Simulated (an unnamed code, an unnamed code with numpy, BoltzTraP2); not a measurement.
**SnCl2 (invented, CdI2 type): polar coupling, polarons and model mobilities**

Estimate the carrier mobilities of SnCl2 (invented, CdI2 type) from masses, dielectric constants, phonons and deformation potentials. The cell was relaxed beforehand at this level; its volume lies 10.8 % over that of the starting entry.

Method: DFT PBEsol, scalar-relativistic, plane waves, PAW, in the unnamed code.

Report form: the programs' logs are mostly left out.

**1. The starting structure**

It takes space group P-3m1 (No. 164, trigonal). Conventional cell: a = 4.203 Å, b = 4.203 Å, c = 6.196 Å, α = 90.00°, β = 90.00°, γ = 120.00°. Nearest to Sn lie 6 Cl at 2.85 Å. Cl has 3 Sn at 2.85 Å nearest. Farther neighbours and most contacts between anions are not listed.

**2. Tight relaxation**

The runs that follow take small differences, which need a base closer to rest than an ordinary relaxation gives.

The input, input.yaml:

```yaml
crystal:
  lattice:
    - [4.2029731253, 0.0, 0.0]
    - [-2.1014865626, 3.6398814979, 0.0]
    - [0.0, 0.0, 6.1955239824]
  atoms:
    - { symbol: Sn, position: [0.0, 0.0, 0.0] }
    - { symbol: Cl, position: [0.3333333333, 0.6666666667, 0.240191385] }
    - { symbol: Cl, position: [0.6666666667, 0.3333333333, 0.759808615] }
kpoints:
  mp_grid: { grid: [9, 9, 6] }
hamiltonian:
  xc: pbesol
scf:
  occupations: { method: fixed }
output:
  forces: true
  stress: true
  eigenvalues: true
relax:
  adjacent_minimum: "off"
  f_tol: 0.001
  max_steps: 60
  cell: { stress_tol: 0.01 }
```

On the command line:

```sh
$ dft run input.yaml --threads 2 --pin off --max-ram 5120MiB --backend cpu --events-out ev --progress --plain --runs-dir out
```

The job ended after 6.1 s (2 threads of Intel Xeon Platinum 8488C (Sapphire Rapids), shared host; peak memory 0.48 GiB).

Little changed from the start: no atom moved by 0.005 Å and no cell edge by 0.1 %.

This step gave:

- free energy: -8074.1999 eV
- pressure: 0.003507 GPa
- energy per atom: -2691.4000 eV
- volume per atom: 31.61 Å³
- VBM k: 0.3333, 0.3333, -0.5
- CBM k: 0, 0, -0.5
- gap on the ground-state mesh: 2.039 eV
- direct gap on the ground-state mesh: 2.603 eV

**3. Curvature at the band edges**

Central differences along 13 directions give the curvature at each extremum. Two step lengths are used, which the caption names.

The input, input.yaml:

```yaml
crystal:
  lattice:
    - [4.2040021471, 0.0, 0.0]
    - [-2.1020010735, 3.640772657, 0.0]
    - [0.0, 0.0, 6.1948275746]
  atoms:
    - { symbol: Sn, position: [0.0, 0.0, 0.0] }
    - { symbol: Cl, position: [0.3333333333, 0.6666666667, 0.2400596273] }
    - { symbol: Cl, position: [0.6666666667, 0.3333333333, 0.7599403727] }
kpoints:
  mp_grid: { grid: [9, 9, 6] }
hamiltonian:
  xc: pbesol
scf:
  occupations: { method: gaussian, width: 0.01 }
  n_extra_bands: 9
output:
  eigenvalues: true
  eigenstates:
    kpoints:
      - [0.0, 0.0, -0.5]
      - [0.005352702, -0.002676351, -0.5]
      - [0.0, 0.004635576, -0.5]
      - [0.0, 0.0, -0.492112501]
      - [0.003784932, 0.001385381, -0.5]
      - [0.003784932, -0.005170313, -0.5]
      - [0.003784932, -0.001892466, -0.494422696]
      - [0.003784932, -0.001892466, -0.505577304]
      [... 98 more points cut here ...]
checkpoint:
  read: start.run
  write: ck
  compress: false
  write_wavefunctions: false
  write_every: 100000
```

Run time: 4.2 s. Hardware: 2 threads; peak memory 0.46 GiB; 8.1 s of CPU time.

Numbers from this step:

```
gap                             : 2.039 eV
least direct gap at the extrema : 2.603 eV
```

Principal masses from central differences at 0.008 and 0.03 1/Å; none where several bands meet, where no mass tensor could be fitted or where the gap at the point is too small for a parabola. Band extrema:

```tsv
band	point	k1	k2	k3	valleys in the zone	degeneracy	E - E_VBM (eV)	direct gap there (eV)	m1 (m_e)	m2 (m_e)	m3 (m_e)	DOS mass of one valley (m_e)	conductivity mass (m_e)	non-parabolicity (1/eV)
conduction	A	0	0	-0.5	1	1	2.039	2.603	0.398	0.398	2.03	0.685	0.543	-
valence	H	0.3333	0.3333	-0.5	2	1	0	4.096	1.02	1.02	1.96	1.27	1.21	-
```

The refined gap is 2.039 eV, within a few meV of the value on the ground-state mesh.

**4. Deformation potentials**

Levels of different cells share no zero. Differences between bands need none; single edges are taken against the potential at the nuclei and a deep semicore band.

This step: DFT PBEsol, scalar-relativistic, plane waves, PAW (unnamed code with numpy post-processing).

This step gave:

* conduction volume potential: -0.718 eV, from the deepest semicore band
* valence volume potential: -0.266 eV, from the deepest semicore band
* longitudinal constants: 29.3, 29.3, 3.1 GPa, along x, y and z of the run's Cartesian frame, ions relaxed
* modulus for uniform scaling (Voigt): 9.5 GPa
* bulk modulus: 3 GPa
* volume deformation potential of the gap: -0.453 eV, dE_gap/dlnV

Central differences at +-0.005; hydro per unit volume strain; mean over a degenerate set; potential at the nuclei: smooth potential under a Gaussian of 0.2 Å, mean over atoms; neither reference gives absolute potentials. Deformation, by row:

```tsv
strain	band	point	kx (Å⁻¹)	ky (Å⁻¹)	kz (Å⁻¹)	dE/d(strain), from the electrostatic potential at the nuclei (eV)	the same from the deepest semicore band (eV)	lowest branch less the mean (eV)	highest branch less the mean (eV)
hydro	conduction	A	0	0	-0.507	-1.616	-0.718	-	-
hydro	valence	H	-0.996	0	-0.507	-1.163	-0.266	-	-
xx	conduction	A	0	0	-0.507	-2.593	-1.34	-	-
xx	valence	H	-0.996	0	-0.507	-1.146	0.107	-	-
zz	conduction	A	0	0	-0.507	0.345	0.467	-	-
zz	valence	H	-0.996	0	-0.507	-1.083	-0.961	-	-
```

One per cent more volume, by uniform scaling, moves the gap of 2.04 eV by -5 meV.

**5. Zone-centre phonons and dielectric response**

Polar scattering is set by the two dielectric constants and the longitudinal optical modes, which linear response at the zone centre gives.

This step: DFT PBEsol, scalar-relativistic, plane waves, PAW (unnamed code).

input.yaml, the sections that differ from step 3:

```yaml
scf:
  occupations: { method: fixed }
output:
  eigenvalues: true
phonons:
  method: dfpt
  dielectric: true
  rigid_motions: translations
# crystal, kpoints, hamiltonian: as in step 3
# checkpoint: removed
```

Run time: 69 s. Hardware: 2 threads; peak memory 1.2 GiB.

Numbers from this step:

* point group: -3m

ε∞:

```
4.69 0.00 0.00
0.00 4.69 0.00
0.00 0.00 2.97
```

ε₀ (ions relaxed, fixed cell):

```
67.93  0.00  0.00
 0.00 67.93  0.00
 0.00  0.00  3.71
```

Born charge (rows field, columns displacement) (e), principal values of the symmetric part by kind of site:

```tsv
atom	atoms with these values	low	middle	high	mean
Sn1	1	1.46	4.21	4.21	3.29
Cl2	2	-2.10	-2.10	-0.73	-1.65
```

In full for Cl2:

```
-2.10  0.00  0.00
 0.00 -2.10  0.00
 0.00  0.00 -0.73
```

Transverse modes. Infrared lines, with heights relative to the strongest:

```tsv
position (cm⁻¹)	label	IR intensity ((D/A)^2/amu), degenerate modes summed, relative
57	Eu	100
147	Eg	0.0
172	A1g	0.0
182	A2u	6.0
```

No LO-TO term; unit eigenvectors of the mass-weighted matrix. Modes at Γ, with each element's share of the kinetic energy:

```tsv
mode	frequency (cm⁻¹)	symmetry	Sn %	Cl %
1	0.0	-	63	37
2	0.0	-	63	37
3	0.0	-	63	37
4	57.2	Eu	37	63
5	57.2	Eu	37	63
6	147.3	Eg	0	100
7	147.3	Eg	0	100
8	172.4	A1g	0	100
9	182.4	A2u	37	63
```

Displacements in mode 4 (57.2 cm⁻¹), the largest set to 1:
```
Sn1  0.60 -0.08  0.00
Cl2 -1.00  0.13  0.00
Cl3 -1.00  0.13  0.00
```

Displacements in mode 8 (172.4 cm⁻¹), the largest set to 1:
```
Sn1  0.00  0.00  0.00
Cl2  0.00  0.00  1.00
Cl3  0.00  0.00 -1.00
```

The ions raise the dielectric constant from 4.12 to 46.5, as means over the axes. At Γ itself the modes leave out the LO-TO term; with it the longitudinal polar modes lie above their transverse partners.

**6. Models fed with these numbers**

The masses and dielectric data now enter closed formulas: Feynman's polaron for polar coupling.

This step: DFT PBEsol, scalar-relativistic, plane waves, PAW (unnamed code with numpy post-processing).

This step gave:

| Item | Value |
| --- | --- |
| electron hydrogenic level | 3.42 meV, effective-mass donor or acceptor, conductivity mass and static constant |
| electron bohr radius | 45.3 Å |
| hole hydrogenic level | 7.63 meV, effective-mass donor or acceptor, conductivity mass and static constant |
| hole bohr radius | 20.3 Å |
| Wannier exciton binding | 301, 2.36 meV, with eps_inf and with eps_static |

Isotropic Froehlich model, one effective LO mode; binding, v, w, mass and radius near 0 K, while the mobility takes v and w at 300 K. Polarons, by row:

```tsv
carrier	Froehlich alpha	alpha hw (meV)	Feynman binding energy (meV)	v	w	model mass v²/w² (band masses)	radius (Å)	Hellwarth mobility at 300 K (cm²/Vs)
electron	4.15	110	118	3.69	2.28	2.62	16.6	7.01
hole	5.65	149	167	4.43	1.91	5.38	9.73	1.53
```

Polar modes alone. The electron mobility, Hellwarth polaron by temperature:

```tsv
temperature (K)	electron mobility, Hellwarth polaron (cm²/Vs)
100	28.1
150	13.1
200	9.36
300	7.01
400	6.16
500	5.68
700	5.12
```

Polar modes alone. Table of hole mobility, Hellwarth polaron by temperature:

```tsv
temperature (K)	hole mobility, Hellwarth polaron (cm²/Vs)
100	6.21
150	2.72
200	1.94
300	1.53
400	1.42
500	1.36
700	1.3
```

Formulas: α = (e²/4πε₀ħ)(1/ε∞ − 1/ε₀)√(m/2ħω) with the density-of-states mass of one valley; Feynman's variational v and w at temperature (Ōsaka), with Hellwarth's mobility on the conductivity mass; acoustic rate ∝ D² kT g(E)/C; Brooks–Herring impurities; elastic rates added at each energy, and the polar term solved with its in-scattering on Rode's ladder of energies E ± ħω; hydrogenic level 13.6 eV · m/ε₀² on the conductivity mass.

The models took:

| Item | Value |
| --- | --- |
| masses from | DFT PBEsol, scalar-relativistic, plane waves, PAW  |
| coupling from | DFT PBEsol, scalar-relativistic, plane waves, PAW  |
| ε∞ | 4.119  |
| ε static | 46.52  |
| LO energy | 26.42 meV, effective (Hellwarth-Biaggio B) |
| longitudinal modulus | 20.6 GPa |
| potential reference | deepest semicore band  |
| electron DOS mass | 0.685 m_e, one valley and band |
| electron conductivity mass | 0.543 m_e |
| electron valleys or bands | 1  |
| hole DOS mass | 1.27 m_e, one valley and band |
| hole conductivity mass | 1.21 m_e |
| hole valleys or bands | 2  |

**7. Summary of results**

| Item | Value |
| --- | --- |
| electron polaron | α = 4.15, binding 118 meV, Hellwarth mobility (polar modes) 7.01 cm²/Vs at 300 K |
| hole polaron | α = 5.65, binding 167 meV, Hellwarth mobility (polar modes) 1.53 cm²/Vs at 300 K |
| electron hydrogenic level | 3.42 meV, effective-mass donor or acceptor, conductivity mass and static constant |
| electron bohr radius | 45.3 Å |
| hole hydrogenic level | 7.63 meV, effective-mass donor or acceptor, conductivity mass and static constant |
| hole bohr radius | 20.3 Å |
| Wannier exciton binding | 301, 2.36 meV, with eps_inf and with eps_static |

What this shows: Both carriers couple with intermediate strength, and form large polarons of raised mass. No relaxation-time mobility is given for the electron: its polar coupling is too strong for a scattering picture. No relaxation-time mobility is given for the hole: its polar coupling is too strong for a scattering picture. The continuum model cannot tell whether a carrier traps itself on a few atoms, as holes do in many halides and oxides. The masses differ strongly by direction, which one averaged mobility hides. These are closed-form models on parabolic, isotropic bands, good for trends. They leave out intervalley, optical deformation and piezoelectric scattering, so where polar coupling is weak the mobilities can be several times too high, for holes up to ten times. Semilocal functionals usually give gaps that are too small, and light masses that are too light along with them. Spin–orbit coupling is left out, which can shift and split bands of the heavier elements. The structure was built on a prototype and is not known to exist; its stability against other structures was not tested. If the crystal is layered, the relaxed spacing and all that follows from it lack the dispersion forces that bind the layers.

[Launcher and loader lines and one remark on files are left out of these logs.]

[Logs are printed without paths, hosts, clocks, repeated set-up lines and the standing remarks that a program may print on its own settings, such as how far it seeks lower states.]

[Hosts, paths, dates, database ids (printed as entryN), source tags and the programs' standing remarks are cut or masked in the printed files.]
